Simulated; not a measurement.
## YBiS3 (model cell, started as cubic perovskite with Y in the octahedra), mode at Γ of 57.3i cm⁻¹, pattern of space group no. 46: energy from the parent against largest atomic shift, fitted and tested on a withheld row

System: YBiS3 (model cell, started as cubic perovskite with Y in the octahedra), mode at Γ of 57.3i cm⁻¹, pattern of space group no. 46, 2 Bi, 2 Y and 6 S in the cell. Cell as run: a = 7.166, b = 7.166, c = 7.166 Å, angles 117.6, 88.8, 123.8°, 10 atoms. From the study “What YBiS3 in Imma, a phase reached by a soft mode distorts into”.

Method: DFT PBEsol, scalar-relativistic, plane waves, PAW; PAW set soft_1. Settings shared by all rows: cutoff 420 eV. Each path keeps the symmetry of its pattern, so a lower phase may lie along a pattern not tried. Spin-orbit coupling is left out, which can matter for the heavy elements here. The starting cell was built on a prototype and not taken from a measurement, so the phase need not exist.

The table, with one value held back:

```
largest atomic shift (Å)  energy from the parent (meV/atom)
                       0                              0.000
                    0.04                             -0.118
                    0.08                             -0.466
                    0.14                             -1.362
                    0.22                                  ?
                    0.32                             -5.298
                    0.45                             -5.972
                     0.6                              0.709
```

**Question.** What energy from the parent should the row at largest atomic shift = 0.22 Å hold? Fit a suitable law to the other rows.

**Law.** Measured from the parent, where it is zero, the energy is expanded in even powers of the amplitude, as for a mode whose two signs are alike. In symbols, E = c2 u² + c4 u⁴ + c6 u⁶, with energy from the parent in meV/atom.

**Fit.** Least squares on 6 rows gives c2 = -75.8045, c4 = 244.657 and c6 = -79.4807.

```
largest atomic shift (Å)  computed      fit  computed − fit
                    0.04    -0.118  -0.1207          0.0027
                    0.08    -0.466  -0.4751          0.0091
                    0.14    -1.362  -1.3924          0.0304
                    0.32    -5.298  -5.2823         -0.0157
                    0.45    -5.972  -5.9779          0.0059
                     0.6     0.709   0.7097         -0.0007
```

The quadratic term is negative, so the parent is unstable along this mode; the fit's minimum lies at u = 0.411 Å, 6.21 meV/atom down.

**Prediction.** At largest atomic shift = 0.22 Å the law predicts -3.1048 meV/atom. The computed value is -3.028 meV/atom, 0.0768 above the prediction (2.5 % of it). The row lies between fitted rows, so this is an interpolation. The miss is 5.2 times the rms residual of the fit, 0.0147.

Measured cost of this study's runs, whether or not they are used above (PBEsol, YBiS3, cutoff 420 eV), all on 8 threads of AMD EPYC 9B45 (Zen 5), shared host:

| run | atoms | k-mesh | q-mesh | runs | wall time |
| --- | --- | --- | --- | --- | --- |
| SCF | 5 | 4×4×4 | – | 1 | 0.38 s |
| cell relaxation | 5 | 8×8×8 | – | 3 | 1.1 to 2.5 s each |
| DFPT phonons | 5 | 8×8×8 | – | 1 | 11 s |
| DFPT phonons | 5 | 8×8×8 | 2×2×2 | 1 | 46 s |
| SCF | 10 | 8×6×6 | – | 9 | 1.3 to 3.9 s each |
| cell relaxation | 10 | 8×6×6 | – | 1 | 16 s |
| cell relaxation | 10 | 6×6×8 | – | 1 | 4.5 s |
| DFPT phonons | 10 | 6×6×8 | – | 1 | 60 s |
| SCF | 10 | 8×8×8 | – | 33 | 1.4 to 6.6 s each |
| cell relaxation | 10 | 8×8×8 | – | 5 | 5 to 34 s each |
| DFPT phonons | 10 | 8×8×8 | – | 2 | 3.2 to 4.6 min each |
| cell relaxation | 10 | 6×6×6 | – | 1 | 2.9 s |
| DFPT phonons | 10 | 6×6×6 | – | 1 | 90 s |

[Logs are printed without paths, hosts, clocks, repeated set-up lines and the standing remarks that a program may print on its own settings, such as how far it seeks lower states.]

[Hosts, paths, dates, database ids (printed as entryN), source tags and the programs' standing remarks are cut or masked in the printed files.]
